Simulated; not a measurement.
# Scatterers in a linear Bi chain, part 6 of 6

Which defect blocks the current most, and in which spin?

DFT PBE, plane waves, PAW; relaxation of a chain's period (the session's first sound run).

So far, conductance of the junction (G₀): step 5 (transmission between the leads, 13 atoms, spin collinear, start atoms) 0.00325; step 8 (transmission, 12 atoms, spin collinear, start atoms) 0.712; step 10 (transmission between the leads, 12 atoms, spin none, start network) 3.00.

## (12) The same system on other settings: output.transmission.temperature = 200.0

This step: DFT PBE, plane waves, PAW; transmission of a junction in a chain; changed: output.transmission.temperature = 200.0.

System of this step: linear Bi chain, N placed at the side, bridge site. The cell holds 13 atoms: 12 Bi and 1 N. Cell: a = 7.500 Å, b = 7.500 Å, c = 34.261 Å, α = 90.0°, β = 90.0°, γ = 90.0°. Regions: held atoms, 7 atoms (7 Bi); free atoms, 6 atoms (5 Bi and 1 N). Vacuum lies along a and b. The structure's axis is c.

The atoms of the transmission run (N placed at the side, bridge site) are kept and the input is varied, to see whether the result depends on it. The ELF is not written this time.

input.yaml reads:

```yaml
crystal:
  lattice:
    - [7.5, 0.0, 0.0]
    - [0.0, 7.5, 0.0]
    - [0.0, 0.0, 34.2608875108]
  atoms:
    - { symbol: Bi, position: [0.5, 0.5, 0.0] }
    - { symbol: Bi, position: [0.5, 0.5, 0.0833333345] }
    - { symbol: Bi, position: [0.5, 0.5, 0.166666669] }
    - { symbol: Bi, position: [0.5, 0.5, 0.2500000036] }
    - { symbol: Bi, position: [0.5, 0.6749517333, 0.3286104015] }
    - { symbol: Bi, position: [0.5, 0.2737712, 0.3323519274] }
    - { symbol: Bi, position: [0.5, 0.1648729333, 0.4163348949] }
    - { symbol: Bi, position: [0.5, 0.6123434667, 0.4826090391] }
    - { symbol: Bi, position: [0.5, 0.3258269333, 0.6804255433] }
    - { symbol: Bi, position: [0.5, 0.5, 0.7500000107] }
    - { symbol: Bi, position: [0.5, 0.5, 0.8333333452] }
    - { symbol: Bi, position: [0.5, 0.5, 0.9166666798] }
    - { symbol: "N", position: [0.5, 0.3962333333, 0.4492756644], spin: 0.3 }
magnetization:
  spin_polarized: true
kpoints:
  mp_grid: { grid: [1, 1, 4] }
scf:
  occupations: { method: fermi_dirac, width: 0.05 }
hamiltonian:
  xc: pbe
output:
  transmission:
    e_range: [-2, 2]
    de: 0.035
    kmesh: [1, 1]
    reduced_basis: true
    leads: [[11, 0]]
    temperature: 200.0
  dos: { projected: true, e_range: [-4, 3] }
  write_potential: true
  write_density: true
  volumetric_format: npy
```

On the command line:

```sh
dft run input.yaml --threads 4 --pin off --max-ram 8192MiB --backend cpu --events-out ev --progress --plain --runs-dir out
```

Numbers of over 12 decimals in the logs are rounded to 6 here.

Output:

```text
[...]
Crystal: 13 atoms, lattice volume = 1927.175 Å³
Basis set: ecut = 420 eV, 37683 PW (Γ)
Bands: 112, of which v1, the nominal top of the filled ones, is band 93 counted from 1 (92 counted from 0)
Symmetry: 2 space group operations
[...]
k-points: 3 of 4 (time reversal used)
[...]
Starting moments: Σ|m| = 0.3 μB on 1 of 13 sites
[...]
SCF iter   1: F=—  HF=-149132.254533 eV  |F-HF|=—  |Δ(HF+E_count)|=         —  Δρ=1.30e-2 (↑1.07e-2 ↓1.30e-2)  dr2=2.48e1  dr2_m=3.16e-2  M=0.025 μB ∫|m|=0.100 μB  β_m=0.30  ethr=3.10e-3  ⟨swp⟩=6.8  Hψ=2559  notcnv=0
[...]
SCF iter  61: F=-149128.406817 eV  HF=-149128.406817 eV  |F-HF|=1.37e-8  |Δ(HF+E_count)|=    0.00e0  Δρ=1.87e-7 (↑1.60e-7 ↓1.87e-7)  dr2=1.44e-8  dr2_m=4.53e-11  M=-0.733 μB ∫|m|=1.321 μB  ethr=5.02e-12  ⟨swp⟩=1.0  Hψ=1723  notcnv=0
SCF 1 converged in 61 iterations: F = -149128.406817 eV  dr2 = 1.44e-8
[...]
transmission: 86 of 516 steps passed
transmission: 129 of 516 steps passed
[...]
transmission: 516 of 516 steps passed
[...]
SCF converged after 61 iterations
[...]
Magnetization: -0.7329 μB (92.1336 up, 92.8664 down)
Absolute magnetization: 1.3332 μB (∫|ρ↑−ρ↓|, with the PAW one-centre terms)
[...]
Per-site moments (μB) at R_I (Å): [(-0.028207, 1.177718), (-0.015922, 1.177718), (0.00472928, 1.177718), (-0.030534, 1.177718), (0.035752, 1.235805), (-0.00933728, 1.233788), (-0.00154226, 0.853847), (-0.020799, 0.817886), (-0.049064, 1.121238), (0.015523, 1.121238), (-0.072676, 1.177718), (0.016818, 1.177718), (-0.00445836, 0.817886)]
Free energy (F): -149128.406817 eV
[...]
Internal energy: -149128.320647 eV  (E = F + TS)
E sigma→0 (E₀):  -149128.363732 eV
Entropy (-TS):   -0.086170 eV (-6.628 meV/atom)
Fermi energy:    -1.147313 eV
[...]
--- Band table (eV; the first three rows and the last of 6) ---
  k-point 0 ↑: bands = [... 89 lower, -1.6910, -1.3954, -1.3671, -1.0327, -0.9955, -0.7316, -0.7085, -0.4279, ... 15 higher]
  k-point 1 ↑: bands = [... 89 lower, -1.6915, -1.3946, -1.3660, -1.0405, -0.9966, -0.7308, -0.7018, -0.4276, ... 15 higher]
  k-point 2 ↑: bands = [... 89 lower, -1.6920, -1.3938, -1.3650, -1.0481, -0.9976, -0.7301, -0.6953, -0.4273, ... 15 higher]
  k-point 2 ↓: bands = [... 89 lower, -1.7325, -1.4424, -1.4156, -1.2012, -1.0643, -0.7769, -0.7287, -0.5100, ... 15 higher]
--- Transmission ---
  basis      : 497 plane waves across, 43 finite elements along
  points     : 1, standing for a mesh of 1 x 1
[...]
channels       : 3.000000e0 up, 3.000000e0 down
    conductance    : none, the energies end too early or step too widely for 200 K: set another output.transmission.e_range or a lower de, or, where they end at an eighth of basis.ecutwfc, a higher one
  junction   : crystal 0 to crystal 0, 1.43 to 32.83 Å
    transmission   : 2.512099e-3 up, 3.888514e-3 down
[...]
```

Run time: 15 min. Hardware: 4 threads of Arm Neoverse V1, shared host; peak memory 4.9 GiB.

This step gave:

- energy at zero smearing: -149128.3637 eV
- total moment: -0.7329 μB
- absolute moment: 1.333 μB
- transmission at the energy nearest the Fermi level, spin up: 0.002512
- transmission at the energy nearest the Fermi level, spin down: 0.003889
- step of the lead's Hamiltonian: 106.7 meV

Table of transmission by energy, zero at the Fermi level:

```
energy (eV)  spin up  spin down
      -2.00   8.0e-6     1.9e-5
      -1.90   3.1e-5     1.4e-4
      -1.79   3.1e-4     1.8e-4
      -1.69   1.2e-6     8.1e-6
      -1.58   8.1e-5     4.2e-4
      -1.48   2.4e-4     3.5e-4
      -1.37   3.4e-4     3.5e-4
      -1.23   3.3e-4     3.8e-4
      -1.12   3.1e-4     4.3e-4
      -1.02   3.0e-4     5.0e-4
      -0.92   3.1e-4     6.1e-4
      -0.81   3.3e-4     7.6e-4
      -0.70   3.7e-4     9.6e-4
      -0.60   4.5e-4    0.00124
      -0.49   5.7e-4    0.00159
      -0.39   7.6e-4    0.00201
      -0.28  0.00103    0.00245
      -0.18  0.00141    0.00293
      -0.07  0.00198    0.00348
      -0.01  0.00251    0.00389
       0.07  0.00316    0.00433
       0.17  0.00427    0.00497
       0.24  0.00469    0.00441
       0.28   8.9e-5    0.00516
       0.38  0.00793    0.00618
       0.41   0.0115    0.00579
       0.48  0.00785    0.00564
       0.59  0.00779    0.00561
       0.69  0.00753    0.00562
       0.80  0.00732    0.00574
       0.91  0.00739    0.00607
       1.01  0.00837    0.00812
       1.11  0.00892    0.00762
       1.22   0.0102    0.00890
       1.36   0.0133     0.0117
       1.47   0.0165     0.0147
       1.57   0.0202     0.0187
       1.68   0.0242     0.0237
       1.78   0.0282     0.0290
       1.89   0.0321     0.0316
       1.99   0.0332     0.0455
```

The open channels of the lead by energy, zero at the Fermi level:

```
energy (eV)  spin up  spin down
     -2.000        1          1
     -1.790        1          1
     -1.615        1          1
     -1.405        3          3
     -1.195        3          3
     -0.985        3          3
     -0.810        3          3
     -0.600        3          3
     -0.390        3          3
     -0.215        3          3
     -0.005        3          3
      0.205        3          1
      0.415        3          3
      0.590        3          3
      0.800        3          3
      1.010        3          3
      1.185        3          3
      1.395        3          3
      1.605        3          3
      1.815        3          3
```

It took 15 min against 14 min for the run it varies; the program gives no conductance for this window, step and temperature, so that result is lost.

The total moment, absolute moment, transmission at the energy nearest the Fermi level, spin up and transmission at the energy nearest the Fermi level, spin down stay within 0.2 % plus 0.001 of the run it varies.

## (13) What came out

```
conductance of the perfect wire                                              : 3.00 G₀
conductance, N placed at the side, bridge site                               : 0.00325 G₀
thermopower, N placed at the side, bridge site                               : -16.1 μV/K
spin polarisation of T at the Fermi level, N placed at the side, bridge site : -21.1 %
conductance, two Bi replaced by Ir, 2 periods apart                          : 0.712 G₀
thermopower, two Bi replaced by Ir, 2 periods apart                          : 5.33 μV/K
conductance, one atom moved sideways, not relaxed                            : 3.00 G₀
thermopower, one atom moved sideways, not relaxed                            : 0.00291 μV/K
```

**Reading.** The lowest conductance comes with N placed at the side, bridge site (0.00325 G₀) and the highest with one atom moved sideways, not relaxed (3.00 G₀). With two Bi replaced by Ir, 2 periods apart, 24 % of the conductance of that run's own lead (3.00 G₀) is left, so it blocks most of the current. With one atom moved sideways, not relaxed, 100 % of the conductance of that run's own lead (3.00 G₀) is left, so it scatters little at the Fermi level. Transport is coherent and elastic here: the atoms are frozen, so scattering by vibrations plays no part. With N placed at the side, bridge site the wire is cut, so that conductance is tunnelling through vacuum and no measure of the defect's scattering. The free region is short: held atoms still bear up to 0.8 eV/Å after a relaxation, and in that cell it isn't centred on the defect. Spin-orbit coupling is left out, which matters for the bands of heavy atoms. No search over magnetic orders was made; another may lie lower. In 3 runs the program finds the step of the lead's Hamiltonian too large, so longer leads may change the transmission. The box is narrow for bonds this long, so the chain feels its sideways images. One term of the program's error estimate for a conductance, of a junction or of the perfect wire, reaches 40 % in this session. The program marked the mesh across the current as unconverged: one point across may be too few, as where atoms come near their images or a face has no vacuum. The lead's cell of one atom keeps the chain straight and evenly spaced; a zigzag or dimerised form may lie lower. A relaxation stopped at its step or time limit before it met its force limit, and the later steps went on from its last geometry, which is not a minimum.

[Logs are printed without paths, hosts, clocks, repeated set-up lines and the standing remarks that a program may print on its own settings, such as how far it seeks lower states.]

[Hosts, paths, dates, database ids (printed as entryN), source tags and the programs' standing remarks are cut or masked in the printed files.]
